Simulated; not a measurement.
# Simulated STM of Pt(111)-(2x2)-Br, fcc site, part 3 of 3

Aim: Tersoff-Hamann images and vacuum spectra of Pt(111)-(2x2)-Br, fcc site.

Plane-wave DFT, PBE, built-in PAW (the session's first sound run).

So far. Step 2 (Relaxing the slab): The work function of the upper face is 5.03 eV. Step 3 (Images and spectra): Over the biases and setpoints the corrugation runs from 1.1 to 1.3 Å.

## Step 4: A changed input

Level of this step: plane-wave DFT, PBE, built-in PAW; Tersoff-Hamann images.

A run with a changed input: it repeats the earlier run that gave the images with kpoints.mp_grid.grid from [12, 12, 1] to [3, 3, 1]; its output block differs too.

The input, input.yaml:

```yaml
crystal:
  lattice:
    - [5.5437171645, 0.0, 0.0]
    - [2.7718585823, 4.8009998959, 0.0]
    - [0.0, 0.0, 25.8523260865]
  atoms:
    - { symbol: Pt, position: [0.0, 0.0, 0.3287905302] }
    - { symbol: Pt, position: [0.0, 0.5, 0.3287905302] }
    - { symbol: Pt, position: [0.5, 0.0, 0.3287905302] }
    - { symbol: Pt, position: [0.5, 0.5, 0.3287905302] }
    - { symbol: Pt, position: [0.1666666667, 0.1666666667, 0.4163344149] }
    - { symbol: Pt, position: [0.1666666667, 0.6666666667, 0.4163344149] }
    - { symbol: Pt, position: [0.6666666667, 0.1666666667, 0.4163344149] }
    - { symbol: Pt, position: [0.6666666667, 0.6666666667, 0.4163344149] }
    - { symbol: Pt, position: [0.3327911729, 0.3327911729, 0.5047906128] }
    - { symbol: Pt, position: [0.3327911729, 0.8344176542, 0.5047906128] }
    - { symbol: Pt, position: [0.8344176542, 0.3327911729, 0.5047906128] }
    - { symbol: Pt, position: [0.8333333333, 0.8333333333, 0.5094743245] }
    - { symbol: Pt, position: [-0.0027424695, -0.0027424695, 0.597257225] }
    - { symbol: Pt, position: [-0.0027424695, 0.505484939, 0.597257225] }
    - { symbol: Pt, position: [0.505484939, -0.0027424695, 0.597257225] }
    - { symbol: Pt, position: [0.5, 0.5, 0.5932974166] }
    - { symbol: Br, position: [0.1666666667, 0.1666666667, 0.6781962923] }
kpoints:
  mp_grid: { grid: [3, 3, 1] }
hamiltonian:
  xc: pbe
scf:
  occupations: { method: fermi_dirac, width: 0.05 }
  convergence: { dr2_threshold: 1.0e-09 }
  n_extra_bands: 33
efield:
  axis: 3
  dipole_correction: true
  ramp_position: 0.97
  ramp_width: 0.06
output:
  band_densities: [{ e_range: [-1.0, 0] }, { e_range: [0, 1.0] }]
  write_potential: true
  write_density: true
  volumetric_format: npy
```

On the command line:

```bash
$ dft run input.yaml --threads 4 --pin off --max-ram 12288MiB --backend cpu --events-out ev --progress --plain --runs-dir out
```

Numbers of over 12 decimals in the logs are rounded to 6 here.

What it wrote:

```text
[...]
Crystal: 17 atoms, lattice volume = 688.070 Å³
Basis set: ecut = 420 eV, 13479 PW (Γ)
Bands: 181, of which v1, the nominal top of the filled ones, is band 148 counted from 1 (147 counted from 0)
Symmetry: 6 space group operations
[...]
k-points: 3 of 9 (time reversal used)
[...]
SCF iter   1: F=—  HF=-203148.571260 eV  |F-HF|=—  |Δ(HF+E_count)|=         —  Δρ=9.30e-3  dr2=8.05e0  ethr=1.77e-3  p=0.041 e·Å  D=1.09e-2 V/Å  ΔV_dip=-0.28 eV  dr2_dipole=3.28e0  V_vac-E_F(+/−)=4.95/5.23 eV  ⟨swp⟩=7.3  Hψ=2294  notcnv=0  defer=17
[...]
SCF iter  16: F=-203148.445492 eV  HF=-203148.445492 eV  |F-HF|=4.07e-10  |Δ(HF+E_count)|=  4.37e-10  Δρ=1.57e-7  dr2=3.93e-10  ethr=1.00e-12  p=0.101 e·Å  D=2.67e-2 V/Å  ΔV_dip=-0.69 eV  dr2_dipole=1.74e-15  V_vac-E_F(+/−)=4.99/5.68 eV  ⟨swp⟩=12.7  Hψ=1819  notcnv=0
SCF 1 converged in 16 iterations: F = -203148.445492 eV  dr2 = 3.93e-10
[...]
SCF converged after 16 iterations
Free energy (F): -203148.445492 eV
[...]
Internal energy: -203148.224985 eV  (E = F + TS)
E sigma→0 (E₀):  -203148.335239 eV
Entropy (-TS):   -0.220507 eV (-12.971 meV/atom)
Fermi energy:    5.086214 eV
Dipole field:    D = 0.026683 V/Å  (p = 0.101461 e·Å, saw-weighted, corrected)
Work function:   Φ+ = 4.9864 eV   Φ− = 5.6762 eV
[...]
--- Band table (eV) ---
  k-point 0: bands = [... 144 lower, 5.3658, 5.4080, 5.6641, 5.7294, 5.7294, 5.8572, 5.8710, 5.8710, ... 29 higher]
  k-point 1: bands = [... 144 lower, 4.8226, 4.9560, 5.0750, 5.0941, 5.1514, 5.2049, 5.3539, 5.4214, ... 29 higher]
  k-point 2: bands = [... 144 lower, 4.7318, 4.7496, 4.7576, 4.8121, 4.8141, 4.8248, 4.8515, 4.9576, ... 29 higher]
--- Band densities, each state counted as filled ---
  window                                       electrons  max residual (eV)  cut levels
  e_range: [-1, 0]                             27.777778             3.3e-6           0
  e_range: [0, 1]                              12.444444             4.9e-4           0
```

Elapsed: 13 s, on 4 threads of Intel Xeon Platinum 8488C (Sapphire Rapids), shared host; peak memory 1.8 GiB.

```csv
quantity,this run,earlier run,difference
"work function, upper face (eV)",4.986,5.031,-0.045
"work function, lower face (eV)",5.676,5.720,-0.044
dipole along the normal (e·Å),0.1015,0.1013,1.4e-4
decay constant at -1 V (Å⁻¹),1.352,1.335,0.018
"corrugation at -1 V, setpoint from 3.5 Å (Å)",0.9371,1.085,-0.15
decay constant at +1 V (Å⁻¹),1.231,1.206,0.025
"corrugation at +1 V, setpoint from 3.5 Å (Å)",1.323,1.266,0.057
```

What moves beyond 0.01 in its unit (for the dipole 0.5 % and 5e-5 e·Å, for corrugations under 0.1 Å a tenth of their size): corrugation at -1 V, setpoint from 3.5 Å (-0.147 Å), corrugation at +1 V, setpoint from 3.5 Å (+0.0572 Å), work function, upper face (-0.0447 eV), work function, lower face (-0.0438 eV) and decay constant at +1 V (+0.0245 Å⁻¹), among others.

The change shows in the results, which are not taken further.

## Step 5: Varying the input: accuracy = "medium" and basis.xc_grid = 1

Another changed input: it repeats the earlier run that gave the images with accuracy to medium and basis.xc_grid to 1; its output block differs too.

Edit input.yaml of step 4 so:

```diff
@@ -24,3 +24,3 @@
 kpoints:
-  mp_grid: { grid: [3, 3, 1] }
+  mp_grid: { grid: [12, 12, 1] }
 hamiltonian:
@@ -41 +41,4 @@
   volumetric_format: npy
+accuracy: medium
+basis:
+  xc_grid: 1
```

What it wrote:

```text
[...]
Crystal: 17 atoms, lattice volume = 688.070 Å³
Basis set: ecut = 420 eV, 13479 PW (Γ)
Bands: 181, of which v1, the nominal top of the filled ones, is band 148 counted from 1 (147 counted from 0)
Symmetry: 6 space group operations
[...]
k-points: 19 of 144 (time reversal used)
[...]
SCF iter   1: F=—  HF=-203147.796028 eV  |F-HF|=—  |Δ(HF+E_count)|=         —  Δρ=9.42e-3  dr2=9.96e0  ethr=1.77e-3  p=0.041 e·Å  D=1.09e-2 V/Å  ΔV_dip=-0.28 eV  dr2_dipole=4.18e0  V_vac-E_F(+/−)=4.91/5.19 eV  ⟨swp⟩=7.5  Hψ=14574  notcnv=0  defer=188
[...]
SCF iter  15: F=-203147.711608 eV  HF=-203147.711608 eV  |F-HF|=3.20e-10  |Δ(HF+E_count)|=  1.46e-10  Δρ=8.84e-8  dr2=9.48e-11  ethr=1.00e-12  p=0.101 e·Å  D=2.66e-2 V/Å  ΔV_dip=-0.69 eV  dr2_dipole=1.53e-12  V_vac-E_F(+/−)=5.03/5.72 eV  ⟨swp⟩=14.6  Hψ=11067  notcnv=0
SCF 1 converged in 15 iterations: F = -203147.711608 eV  dr2 = 9.48e-11
[...]
SCF converged after 15 iterations
Free energy (F): -203147.711608 eV
[...]
Internal energy: -203147.441348 eV  (E = F + TS)
E sigma→0 (E₀):  -203147.576478 eV
Entropy (-TS):   -0.270260 eV (-15.898 meV/atom)
Fermi energy:    5.078264 eV
Dipole field:    D = 0.026647 V/Å  (p = 0.101324 e·Å, saw-weighted, corrected)
Work function:   Φ+ = 5.0311 eV   Φ− = 5.7199 eV
[...]
--- Band table (eV; the first three rows and the last of 19) ---
  k-point 0: bands = [... 144 lower, 5.3766, 5.4076, 5.5566, 5.5908, 5.5908, 5.6722, 5.6865, 5.6865, ... 29 higher]
  k-point 1: bands = [... 144 lower, 5.3304, 5.3872, 5.4143, 5.5093, 5.5207, 5.5350, 5.5568, 5.6065, ... 29 higher]
  k-point 2: bands = [... 144 lower, 5.1010, 5.1564, 5.1975, 5.2090, 5.2963, 5.3996, 5.4083, 5.4310, ... 29 higher]
  k-point 18: bands = [... 144 lower, 4.6574, 4.6814, 4.6909, 4.7466, 4.7776, 4.7831, 4.8283, 4.9020, ... 29 higher]
--- Band densities, each state counted as filled ---
  window                                       electrons  max residual (eV)  cut levels
  e_range: [-1, 0]                             26.236111             3.5e-6           0
  e_range: [0, 1]                              13.152778             9.9e-5           0
```

It took 75 s on 4 threads; peak memory 4 GiB.

Tip height over the top atom over a1 and a2. Constant current at the density 5.524e-06 e/Å^3, sample bias -1 V.

Ten even steps from '_' (2.78 Å) to '@' (3.85 Å):
```
**####%%%%%%%%%%%%####**++--::....::--++
++****##%%%%%%%%%%##****++--::..__..::--
--==++**############**++==--::..____..::
::--==++**************++==--::..______..
..::--====++++++++++++====--::..........
::::------======++======------::::::::::
----------------====--------------------
++======----------------------======++++
****++++====----::::::::----====++++****
####******++==----::::::----==++******##
%%%%######**++====--::::--====++**######
%%%%%%%%%%##**++++==--::--==++++**##%%%%
@@@@@@@@%%%%##**++==--------==++**##%%%%
@@@@@@@@@@%%%%##**++==------==++**##%%%%
@@@@@@@@@@@@%%%%##**++==----==++**##%%%%
@@@@@@@@@@@@@@%%%%##**==------==**##%%%%
@@@@@@@@@@@@@@@@%%##**++==----==++**##%%
%%@@@@@@@@@@@@@@%%##**++==------==++**##
%%%%@@@@@@@@@@@@%%%%##**==--::::--==**##
##%%%%@@@@@@@@@@%%%%##**++--::..::--++**
```
Columns: a1 from 0 to 0.95; rows upwards: a2 from 0 to 0.95.

Tip height over the top atom over a1 and a2. Constant current at the density 1.540e-05 e/Å^3, sample bias +1 V.

Ten even steps from '0' (2.67 Å) to '9' (3.93 Å):
```
67788888877653211235
45677888776543211123
34566777766543210012
23455666665543211011
22334455554433221111
22223333433332222222
33322222222222233333
44433211111112334445
65554321000012345556
77665432100012345667
77776653210012356677
88887765421012456778
89988876532112356788
99999887653212356788
99999988764322346788
99999998765432345678
89999998876532235678
89999999876543234567
78999999877543223457
77889998877643222346
```
Columns: a1 from 0 to 0.95; rows upwards: a2 from 0 to 0.95.

```csv
quantity,this run,earlier run,difference
"work function, upper face (eV)",5.031,5.031,-1.7e-13
"work function, lower face (eV)",5.720,5.720,1.7e-13
dipole along the normal (e·Å),0.1013,0.1013,5.7e-14
decay constant at -1 V (Å⁻¹),1.335,1.335,-9.2e-13
"corrugation at -1 V, setpoint from 3.5 Å (Å)",1.085,1.085,-9.6e-12
decay constant at +1 V (Å⁻¹),1.206,1.206,-2.7e-8
"corrugation at +1 V, setpoint from 3.5 Å (Å)",1.266,1.266,1.1e-7
```

Nothing in the table moves by 0.01 in its unit (for the dipole 0.5 % and 5e-5 e·Å).

## Step 6: Outcome

```yaml
work_function: 5.03 eV
filled_states_sample_bias_minus_0p3_v_setpoint_the_mean_density_at_3p5_a: corrugation 1.1 Å, highest over Br
filled_states_sample_bias_minus_1_v_setpoint_the_mean_density_at_3p5_a: corrugation 1.1 Å, highest over Br
filled_states_sample_bias_minus_2_v_setpoint_the_mean_density_at_3p5_a: corrugation 1.1 Å, highest over Br
empty_states_sample_bias_plus_0p3_v_setpoint_the_mean_density_at_3p5_a: corrugation 1.1 Å, highest over Br
empty_states_sample_bias_plus_1_v_setpoint_the_mean_density_at_3p5_a: corrugation 1.3 Å, highest over Br
empty_states_sample_bias_plus_2_v_setpoint_the_mean_density_at_3p5_a: corrugation 1.1 Å, highest over Br
```

The bright spots lie over Br in the filled states and over Br in the empty states, with corrugations from 1.1 to 1.3 Å. Between 3 and 5 Å the density falls as exp(−2κz) with κ from 1.10 to 1.37 Å⁻¹, so the current drops by a factor of 9.1 to 16 per ångström. The Tersoff-Hamann model takes an s-wave tip and leaves out forces between tip and sample. The in-plane cell was held at the value typed in, not relaxed. Spin-orbit coupling is left out, which matters for the bands of elements this heavy.

[Logs are printed without paths, hosts, clocks, repeated set-up lines and the standing remarks that a program may print on its own settings, such as how far it seeks lower states.]

[Hosts, paths, dates, database ids (printed as entryN), source tags and the programs' standing remarks are cut or masked in the printed files.]
